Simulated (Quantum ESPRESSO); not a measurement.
# Sc3SnB (Pm-3m): the Sn K absorption edge, part 2 of 4

What does one-electron theory with a core hole give for the Sn K edge of Sc3SnB (Pm-3m)?

Quantum ESPRESSO 7.5; X-ray absorption near-edge structure, plane-wave PAW LDA, one-electron final states by a Lanczos continued fraction.

So far. Step 2 (Ground state of the crystal): The mesh shows no gap, so the system is treated as a metal and the core electron is put at the Fermi level (neutral cell). Step 3 (Spectrum without a core hole, Sn atom 1): Main maxima below 30 eV (height): 10.8 eV (1.18) and 26.0 eV (1.29). A K edge sees empty p states on the absorber.

### Step 5. The atom with a core hole

Level of this step: all-electron atom with a core hole and its PAW potential, LDA, scalar-relativistic (Quantum ESPRESSO).

The frozen core must hold the hole, so the absorber gets a data set of its own.

Input file Sn.lda-dn-kjpaw-1sch.ld1.in:

```
&input
   title='Sn', zed=50., rel=1, iswitch=3, dft='PZ',
   config='1s1 2s2 2p6 3s2 3p6 3d10 4s2 4p6 5s2 5p3 4d10'
/
&inputp
   file_pseudopw='Sn.lda-dn-kjpaw-1sch.UPF', author='',
   lpaw=.true.,
   pseudotype=3,
   lloc=-1,
   rcloc=1.9,
   which_augfun='PSQ',
   rmatch_augfun_nc=.true.,
   nlcc=.true.,
   new_core_ps=.true.,
   rcore=1.2,
   tm=.true.,
   zval=15,
   lgipaw_reconstruction=.true., use_paw_as_gipaw=.true.
/
6
5S  1  0  2.00  0.00  1.80  2.00  0.0
5S  1  0  0.00  3.00  1.80  2.00  0.0
5P  2  1  3.00  0.00  2.00  2.30  0.0
5P  2  1  0.00  6.00  2.00  2.30  0.0
4D  3  2  10.00  0.00  1.30  1.60  0.0
4D  3  2  0.00  4.50  1.30  1.60  0.0
```

On the command line:

```bash
$ ld1.x < Sn.lda-dn-kjpaw-1sch.ld1.in > Sn.lda-dn-kjpaw-1sch.ld1.out
```

Log:

```text
     [... banner and references ...]
PAW data will be used for GIPAW calculation
     --------------------------- All-electron run ----------------------------

     Sn
     scalar relativistic calculation

     atomic number is 50.00
     dft =PZ   lsd =0 sic =0 latt =0  beta=0.20 tr2=1.0E-14
     Exchange-correlation= PZ
                           (   1   1   0   0   0   0   0)
     mesh =1243 r(mesh) = 100.78374 a.u. xmin = -7.00 dx = 0.01250
     1 Ry =  13.60569312 eV, c = 137.03599908

     n l     nl                  e(Ry)          e(Ha)          e(eV)
     1 0     1S 1( 1.00)     -2178.3538     -1089.1769    -29638.0132
     2 0     2S 1( 2.00)      -334.3177      -167.1588     -4548.6235
     2 1     2P 1( 6.00)      -303.5703      -151.7852     -4130.2848
[...]
3 2     3D 1(10.00)       -38.0308       -19.0154      -517.4355
[...]
4 2     4D 1(10.00)        -2.4850        -1.2425       -33.8096

     final scf error:  5.2E-15 reached in  44 iterations

     Etot =  -10190.892875 Ry,   -5095.446438 Ha, -138654.161107 eV

     Ekin =   10562.472968 Ry,    5281.236484 Ha,  143709.765817 eV
     Encl =  -25145.689150 Ry,  -12572.844575 Ha, -342124.529940 eV
     Eh   =    4680.620857 Ry,    2340.310429 Ha,   63683.091009 eV
     Exc  =    -288.297550 Ry,    -144.148775 Ha,   -3922.487994 eV

     normalization and overlap integrals

     s(1S/1S) =  1.000000  <r> =   0.0289  <r2> =    0.0011  r(max) =   0.0188
     s(1S/2S) = -0.013463
     s(1S/3S) = -0.005650
     s(1S/4S) = -0.002550
[...]
s(2S/2S) =  1.000000  <r> =   0.1238  <r2> =    0.0181  r(max) =   0.1054
[...]
s(2P/2P) =  1.000000  <r> =   0.1074  <r2> =    0.0141  r(max) =   0.0832
[...]
Encl =  -25145.689150 Ry,  -12572.844575 Ha, -342124.529940 eV
     Eh   =    4680.620857 Ry,    2340.310429 Ha,   63683.091009 eV
     Exc  =    -288.297550 Ry,    -144.148775 Ha,   -3922.487994 eV

     normalization and overlap integrals

[...]
s(3S/5S) = -0.000336
[...]
s(3P/5P) = -0.000227
     s(3D/3D) =  1.000000  <r> =   0.3054  <r2> =    0.1106  r(max) =   0.2436
     s(3D/4D) = -0.000575
     s(4S/4S) =  1.000000  <r> =   0.7959  <r2> =    0.7170  r(max) =   0.7229
     s(4S/5S) = -0.000211
     s(4P/4P) =  1.000000  <r> =   0.8533  <r2> =    0.8320  r(max) =   0.7599
     s(4P/5P) = -0.000141
     s(5S/5S) =  1.000000  <r> =   2.2326  <r2> =    5.6810  r(max) =   1.8926
     s(5P/5P) =  1.000000  <r> =   2.9023  <r2> =    9.8115  r(max) =   2.3408
     s(4D/4D) =  1.000000  <r> =   1.0300  <r2> =    1.2551  r(max) =   0.8504

     ------------------------ End of All-electron run ------------------------

     ---------------------- Testing the pseudopotential ----------------------

     Sn
     scalar relativistic calculation

     atomic number is 50.00   valence charge is 15.00
     dft = SLA  PZ   NOGX NOGC   lsd =0 sic =0 latt =0  beta=0.20 tr2=1.0E-14
     mesh =1243 r(mesh) = 100.78374 xmin = -7.00 dx = 0.01250

     n l     nl             e AE (Ry)        e PS (Ry)    De AE-PS (Ry)
     1 0     5S   1( 2.00)       -0.94713       -0.94713        0.00000
     2 1     5P   1( 3.00)       -0.36885       -0.36886        0.00000
     3 2     4D   1(10.00)       -2.48496       -2.48496        0.00000

     eps = 5.3E-15  iter =  3

     Etot =  -10190.892875 Ry,   -5095.446438 Ha, -138654.161107 eV
     Etotps =  -423.811402 Ry,    -211.905701 Ha,   -5766.247881 eV

     Ekin =     296.539723 Ry,     148.269862 Ha,    4034.628475 eV
     Encl =    -572.611841 Ry,    -286.305921 Ha,   -7790.780992 eV
     Ehrt =     140.558260 Ry,      70.279130 Ha,    1912.392556 eV
     Ecxc =    -288.297545 Ry,    -144.148772 Ha,   -3922.487920 eV
     (Ecc =     -23.285519 Ry,     -11.642759 Ha,    -316.815619 eV)

     ---------------------- End of pseudopotential test ----------------------
```

The job ended after 1.1 s (1 MPI rank of Intel Xeon Platinum 8259CL at 2.50GHz (Skylake/Cascade Lake), shared host; peak memory 0.13 GiB).

Removing the core electron and adding it to the valence shell costs the free atom 29290.9 eV.

### Step 6. Supercell with XCH, Sn atom 1

The holes are 6.5 Å apart. The excited electron is kept in the cell, where it fills the lowest empty states and screens the hole.

Input file scf.in:

```
&control
   calculation='scf', prefix='x', pseudo_dir='../pp', outdir='tmp', tprnfor=.true.
/
&system
   ibrav=0, nat=10, ntyp=4, nbnd=63
   ecutwfc=50, ecutrho=450
   occupations='smearing', smearing='mv', degauss=0.015
/
&electrons
   conv_thr=1.0e-07, electron_maxstep=120
   mixing_beta=0.5
/
ATOMIC_SPECIES
Sn0 1.0 Sn.lda-dn-kjpaw-1sch.UPF
Sn 1.0 Sn.lda-dn-kjpaw.UPF
Sc 1.0 Sc.lda-spn-kjpaw.UPF
B 1.0 B.lda-n-kjpaw.UPF
CELL_PARAMETERS angstrom
  4.57100000 0.00000000 4.57100000
  0.00000000 4.57100000 4.57100000
  -4.57100000 0.00000000 4.57100000
ATOMIC_POSITIONS crystal
Sn0  0.00000000 0.00000000 0.00000000
Sn   0.50000000 0.00000000 0.50000000
Sc   0.00000000 0.50000000 0.50000000
Sc   0.50000000 0.50000000 0.00000000
Sc   0.50000000 0.00000000 0.00000000
Sc   0.00000000 0.00000000 0.50000000
Sc   0.00000000 0.50000000 0.00000000
Sc   0.50000000 0.50000000 0.50000000
B    0.25000000 0.50000000 0.75000000
B    0.75000000 0.50000000 0.25000000
K_POINTS automatic
6 6 6 0 0 0
```

On the command line:

```bash
$ OMP_NUM_THREADS=1 mpirun --oversubscribe --bind-to none -np 4 pw.x -nk 4 -in scf.in > scf.out
```

Log:

```text
     [... banner and references ...]
[banner, memory and clock lines left out]
using ibrav=0 with symmetry is DISCOURAGED, use correct ibrav instead

     G-vector sticks info

     bravais-lattice index     =            0
     lattice parameter (alat)  =      12.2159  a.u.
     unit-cell volume          =    1289.0218 (a.u.)^3
     number of atoms/cell      =           10
     number of atomic types    =            4
     number of electrons       =       101.00
     number of Kohn-Sham states=           63
     kinetic-energy cutoff     =      50.0000  Ry
     charge density cutoff     =     450.0000  Ry
     scf convergence threshold =      1.0E-07
     mixing beta               =       0.5000
     number of iterations used =            8  plain     mixing
     Exchange-correlation= SLA  PZ   NOGX NOGC
                           (   1   1   0   0   0   0   0)

     celldm(1)=  12.215889  celldm(2)=   0.000000  celldm(3)=   0.000000
     celldm(4)=   0.000000  celldm(5)=   0.000000  celldm(6)=   0.000000

     crystal axes: (cart. coord. in units of alat)
               a(1) = (   0.707107   0.000000   0.707107 )
               a(2) = (   0.000000   0.707107   0.707107 )
               a(3) = (  -0.707107   0.000000   0.707107 )

     reciprocal axes: (cart. coord. in units 2 pi/alat)
               b(1) = (  0.707107 -0.707107  0.707107 )
               b(2) = (  0.000000  1.414214 -0.000000 )
               b(3) = ( -0.707107 -0.707107  0.707107 )

     PseudoPot. #1 for Sn:     Pseudo is Projector augmented-wave + core cor, Zval = 15.0

     PseudoPot. #2 for Sn:     Pseudo is Projector augmented-wave + core cor, Zval = 14.0

[...]
End of self-consistent calculation

          k = 0.0000 0.0000 0.0000 (  7727 PWs)   bands (ev):

   -37.6657 -37.6149 -37.6149 -37.6149 -37.5899 -37.5899 -17.9557 -17.9557
   -17.9557 -17.9498 -17.9498 -16.7901 -16.7901 -16.7901 -16.7382 -16.7379
   -16.7379 -16.7379 -16.6148 -16.6148 -16.6148 -16.5027 -16.5027 -16.5027
   -16.3329 -16.3329 -16.3329 -16.2519 -16.2519  -9.6575  -9.6575  -9.6575
    -9.6475  -9.6475   1.1534   3.2731   4.6346   6.5513   7.9427   7.9427
     7.9427   8.2770   8.2770   8.2770   9.7827   9.7827   9.7827  10.1277
    10.1277  10.7583  10.7583  10.7583  12.2508  12.2508  12.2508  12.4738
    12.4739  12.4739  12.9853  12.9853  12.9853  13.0447  13.3360

     [... bands of 15 further k-points ...]

     the Fermi energy is    11.0767 ev

!    total energy              =   -1798.56326898 Ry
     total all-electron energy =    -31784.328910 Ry
     estimated scf accuracy    <       0.00000003 Ry
     smearing contrib. (-TS)   =       0.00018746 Ry
     internal energy E=F+TS    =   -1798.56345644 Ry

     The total energy is F=E-TS. E is the sum of the following terms:
     one-electron contribution =    -297.81247065 Ry
     hartree contribution      =     196.86871842 Ry
     xc contribution           =    -206.97398850 Ry
     ewald contribution        =    -630.15040754 Ry
     one-center paw contrib.   =    -860.49530818 Ry

     convergence has been achieved in  24 iterations

     Forces acting on atoms (cartesian axes, Ry/au):

     atom    1 type  1   force =     0.00000000    0.00000000    0.00000000
     atom    2 type  2   force =    -0.00000000   -0.00000000   -0.00000000
     atom    3 type  3   force =     0.00000000    0.00000000   -0.00000000
[...]
atom    9 type  4   force =    -0.00000000   -0.00000000    0.00000000
     atom   10 type  4   force =    -0.00000000   -0.00000000   -0.00000000

     Total force =     0.000000     Total SCF correction =     0.000000

     XML data file, charge density, pseudopotentials, collected wavefunctions
```

Run time: 3 min. Hardware: 4 MPI ranks; peak memory 0.4 GiB; 12 min of CPU time.

Energy with the hole: -432447.825 eV, cores included.

### Step 7. Spectrum with XCH, Sn atom 1

The Lanczos recursion gives the spectrum without computing empty bands; each polarisation needs a run of its own on the full k mesh. xe0 is set between filled and empty states, and states below it are cut, here at the Fermi level, which holds the excited electron. The file of filecore holds the core orbital, taken from the hole-free data set.

Input file xspectra.in:

```
&input_xspectra
   calculation='xanes_dipole', edge='K'
   prefix='x', outdir='tmp', xiabs=1, xe0=11.0767
   xonly_plot=.false., x_save_file='xanes.sav'
   xniter=3000, xcheck_conv=20, xerror=0.005
   xcoordcrys=.false., xepsilon(1)=1, xepsilon(2)=0, xepsilon(3)=0
/
&plot
   xnepoint=501, xemin=-10, xemax=70, terminator=.true., cut_occ_states=.true.
   xgamma=0.4
/
&pseudos
   filecore='../Sn.wfc'
/
&cut_occ
   cut_desmooth=0.1, cut_stepl=0.05, cut_stepu=0.05, cut_ierror=1e-5
/
5 5 5 0 0 0
```

On the command line:

```bash
$ OMP_NUM_THREADS=1 mpirun --oversubscribe --bind-to none -np 4 xspectra.x -nk 4 -in xspectra.in > xspectra.out
```

Log:

```text
     [... banner and references ...]
Reading input_file

     calculation: xanes_dipole

     xepsilon  [cartesian coordinates]:   1.000000   0.000000   0.000000

     xonly_plot: FALSE
        => complete calculation: Lanczos + spectrum plot

     filecore (core-wavefunction file): ../Sn.wfc

     main plot parameters:
        cut_occ_states: TRUE
        gamma_mode:  constant
        -> using xgamma [eV]:  0.40
        xemin [eV]: -10.00
        xemax [eV]:  70.00
        xnepoint:  501
        xe0 [eV]:  11.076700 (energy zero read in input file)

     WARNING: variable ef_r is obsolete

                      Reading SCF save directory: x.save

     tmp/x.save/

     Exchange-correlation= PZ
                           (   1   1   0   0   0   0   0)

     G-vector sticks info

                           Getting the Fermi energy

     From SCF save directory:
        ehomo [eV]:   11.4114 (highest occupied level)
        elumo [eV]:   11.4581 (lowest occupied level)
        ef    [eV]:   11.4114

     -> ef (in eV) will be written in x_save_file

                           Energy zero of the spectrum

     -> ef will NOT be used as energy zero of the spectrum
       (because xe0 read in input file)

     G-vector sticks info

     bravais-lattice index     =            0
     lattice parameter (alat)  =      12.2159  a.u.
     unit-cell volume          =    1289.0218 (a.u.)^3
     number of atoms/cell      =           10
     number of atomic types    =            4
     number of electrons       =       101.00
     number of Kohn-Sham states=           63
     kinetic-energy cutoff     =      50.0000  Ry
     charge density cutoff     =     450.0000  Ry
     Exchange-correlation= PZ
                           (   1   1   0   0   0   0   0)

     celldm(1)=  12.215889  celldm(2)=   0.000000  celldm(3)=   0.000000
     celldm(4)=   0.000000  celldm(5)=   0.000000  celldm(6)=   0.000000

     crystal axes: (cart. coord. in units of alat)
               a(1) = (   0.707107   0.000000   0.707107 )
               a(2) = (   0.000000   0.707107   0.707107 )
               a(3) = (  -0.707107   0.000000   0.707107 )

     reciprocal axes: (cart. coord. in units 2 pi/alat)
               b(1) = (  0.707107 -0.707107  0.707107 )
               b(2) = (  0.000000  1.414214 -0.000000 )
               b(3) = ( -0.707107 -0.707107  0.707107 )

     PseudoPot. #1 for Sn:     Pseudo is Projector augmented-wave + core cor, Zval = 15.0

     PseudoPot. #2 for Sn:     Pseudo is Projector augmented-wave + core cor, Zval = 14.0

     PseudoPot. #3 for Sc:     Pseudo is Projector augmented-wave + core cor, Zval = 11.0

     ../pp/B.lda-n-kjpaw.UPF
     Pseudo is Projector augmented-wave + core cor, Zval =  3.0
     Shape of augmentation charge: PSQ
     Using radial grid of 1059 points,  4 beta functions with:
                l(1) =   0
                l(2) =   0
                l(3) =   1
                l(4) =   1
     Q(r) pseudized with 0 coefficients

     atomic species   valence    mass     pseudopotential
     Sn0              15.00     1.00000     Sn( 1.00)
     Sn               14.00     1.00000     Sn( 1.00)
     Sc               11.00     1.00000     Sc( 1.00)
     B                 3.00     1.00000     B ( 1.00)

     48 Sym. Ops., with inversion, found

   Cartesian axes

     site n.     atom                  positions (alat units)
         1        Sn0    tau(   1) = (   0.0000000   0.0000000   0.0000000  )
         2        Sn     tau(   2) = (   0.0000000   0.0000000   0.7071068  )
         3        Sc     tau(   3) = (  -0.3535534   0.3535534   0.7071068  )
         4        Sc     tau(   4) = (   0.3535534   0.3535534   0.7071068  )
         5        Sc     tau(   5) = (   0.3535534   0.0000000   0.3535534  )
         6        Sc     tau(   6) = (  -0.3535534   0.0000000   0.3535534  )
         7        Sc     tau(   7) = (   0.0000000   0.3535534   0.3535534  )
         8        Sc     tau(   8) = (   0.0000000   0.3535534   1.0606602  )
         9        B      tau(   9) = (  -0.3535534   0.3535534   1.0606602  )
        10        B      tau(  10) = (   0.3535534   0.3535534   1.0606602  )

     number of k points=   125  Marzari-Vanderbilt smearing, width (Ry)=  0.0150

     Number of k-points >= 100: set verbosity='high' to print them.

     Dense  grid:   207823 G-vectors     FFT dimensions: (  90,  90,  90)

     Smooth grid:    61527 G-vectors     FFT dimensions: (  60,  60,  60)

     The potential is recalculated from file :
     tmp/x.save/charge-density

     Starting wfcs are   86 atomic wfcs
     Checking if some PAW data can be deallocated...

               Reading core wavefunction file for the absorbing atom

     ../Sn.wfc successfully read

                              Attributing the PAW radii
                     for the absorbing atom [units: Bohr radius]

        PAW proj 1: r_paw(l= 0)= 3.00  (1.5*r_cut)
        PAW proj 2: r_paw(l= 0)= 3.00  (1.5*r_cut)
        PAW proj 3: r_paw(l= 1)= 3.45  (1.5*r_cut)
        PAW proj 4: r_paw(l= 1)= 3.45  (1.5*r_cut)
        PAW proj 5: r_paw(l= 2)= 2.40  (1.5*r_cut)
        PAW proj 6: r_paw(l= 2)= 2.40  (1.5*r_cut)

        NB: The calculation will not necessary use all these r_paw values.
            - For a edge in the electric-dipole approximation,
              only the r_paw(l=1) values are used.
            - For a K edge in the electric-quadrupole approximation,
              only the r_paw(l=2) values are used.

            - For a L2 or L3 edge in the electric-quadrupole approximation,

              all projectors (s, p and d) are used.

                          Starting XANES calculation
                     in the electric dipole approximation

     Method of calculation based on the Lanczos recursion algorithm
        - STEP 1: Construction of a kpoint-dependent Lanczos basis,
          in which the Hamiltonian is tridiagonal (each 'iter'
          corresponds to the calculation of one more Lanczos vector)
        - STEP 2: Calculation of the cross-section as a continued fraction
          averaged over the k-points.

     ... Begin STEP 1 ...

        Radial transition matrix element(s) used in the calculation of the
        initial vector of the Lanczos basis (|tilde{phi}_abs> normalized)
        | For PAW proj. (l=1) #1: radial matrix element =   0.001160904
        | For PAW proj. (l=1) #2: radial matrix element =   0.002120382

NB: the    32 k-point are not all listed below because npool=  4
        |-------------------------------------------------------------
        ! k-point #     1:  ( 0.0000,  0.0000,  0.0000),  0.0160,   1
        |-------------------------------------------------------------
 okvan= T
        |   Norm of the initial Lanczos vector: 0.15720885E-02
        |   Estimated error at iter     20:   1.00656142
        |   Estimated error at iter     40:   0.62936449
        |   Estimated error at iter     60:   0.35249496
        |   Estimated error at iter     80:   0.36895096
        |   Estimated error at iter    100:   0.09030082
[...]
!   => CONVERGED at iter    240 with error=  0.00261604
        |-------------------------------------------------------------
        ! k-point #     2:  (-0.1414, -0.1414,  0.1414),  0.0160,   1
        |-------------------------------------------------------------
 okvan= T
        |   Norm of the initial Lanczos vector: 0.15720891E-02
[...]
!   => CONVERGED at iter    700 with error=  0.00233133
        |-------------------------------------------------------------
     [... 29 further k-points ...]
        ! k-point #    32:  ( 0.0000,  0.0000,  0.2828),  0.0160,   1
        |-------------------------------------------------------------
 okvan= T
        |   Norm of the initial Lanczos vector: 0.15720890E-02
[...]
|   Estimated error at iter    460:   0.00550840
        |   Estimated error at iter    480:   0.00623287
        |   Estimated error at iter    500:   0.00769922
        !   => CONVERGED at iter    520 with error=  0.00365400

     Results of STEP 1 successfully written in x_save_file
     x_save_file name:
     ->  xanes.sav
     x_save_file version:  2

     ... End STEP 1 ...

     ... Begin STEP 2 ...

     The spectrum is calculated using the following parameters:
        xe0 [eV]:   11.0767
        the occupied states are elimintate from the spectrum
        xemin [eV]: -10.00
        xemax [eV]:  70.00
        xnepoint:  501
        constant broadening parameter [eV]:    0.400
        Core level energy [eV]: -0.2920E+05
         (from electron binding energy of neutral atoms in X-ray data booklet)

     Cross-section successfully written in xanes.dat

     ... End STEP 2 ...

                                END JOB XSpectra
```

Run time: 4.7 min. Hardware: 4 MPI ranks; peak memory 0.29 GiB; 19 min of CPU time.

The Sn K spectrum, Sn atom 1, excited-electron core hole (neutral cell) (energy from the energy zero of the input (xe0, at the border of filled and empty states); intensity scaled to a mean of 1 over the first 20 eV; folded afterwards to Lorentzian half width 4.25 eV; the points at xe0, where the cut of filled states can leave a spike, are interpolated):

| E (eV) | intensity |
| --- | --- |
| -2.00 | 0.38 |
| -1.25 | 0.43 |
| -0.50 | 0.50 |
| 0.25 | 0.57 |
| 1.00 | 0.66 |
| 1.75 | 0.75 |
| 2.50 | 0.83 |
| 3.25 | 0.92 |
| 4.00 | 0.99 |
| 4.75 | 1.04 |
| 5.50 | 1.08 |
| 6.25 | 1.10 |
| 7.00 | 1.12 |
| 7.75 | 1.12 |
| 8.50 | 1.12 |
| 9.25 | 1.12 |
| 10.00 | 1.11 |
| 10.75 | 1.10 |
| 11.50 | 1.08 |
| 12.25 | 1.06 |
| 13.00 | 1.03 |
| 13.75 | 1.01 |
| 14.50 | 0.99 |
| 15.25 | 0.98 |
| 16.00 | 0.98 |
| 16.75 | 0.99 |
| 17.50 | 1.00 |
| 18.25 | 1.03 |
| 19.00 | 1.06 |
| 19.75 | 1.09 |
| 20.50 | 1.13 |
| 21.25 | 1.16 |
| 22.00 | 1.19 |
| 22.75 | 1.21 |
| 23.50 | 1.22 |
| 24.25 | 1.22 |
| 25.00 | 1.22 |
| 25.75 | 1.22 |
| 26.50 | 1.20 |
| 27.25 | 1.19 |
| 28.00 | 1.17 |
| 28.75 | 1.16 |
| 29.50 | 1.14 |
| 30.25 | 1.12 |
| 31.00 | 1.10 |
| 31.75 | 1.09 |

Main maxima below 30 eV (height): 8.2 eV (1.12) and 24.4 eV (1.22). 

(Continued in part 3 of 4.)

[Banner, clock and machine lines of the logs are left out without a mark of their own.]

[Logs are printed without paths, hosts, clocks, repeated set-up lines and the standing remarks that a program may print on its own settings, such as how far it seeks lower states.]

[Hosts, paths, dates, database ids (printed as entryN), source tags and the programs' standing remarks are cut or masked in the printed files.]

[Lists of maxima count a maximum above −3 eV only where it reaches 4 % of the highest in the window and stands out from its surroundings by 2 % of it (1.5 % where it reaches 55 %); shoulders and weaker maxima are passed over, and of the rest the first, up to two pre-edge ones and the few strongest are named.]
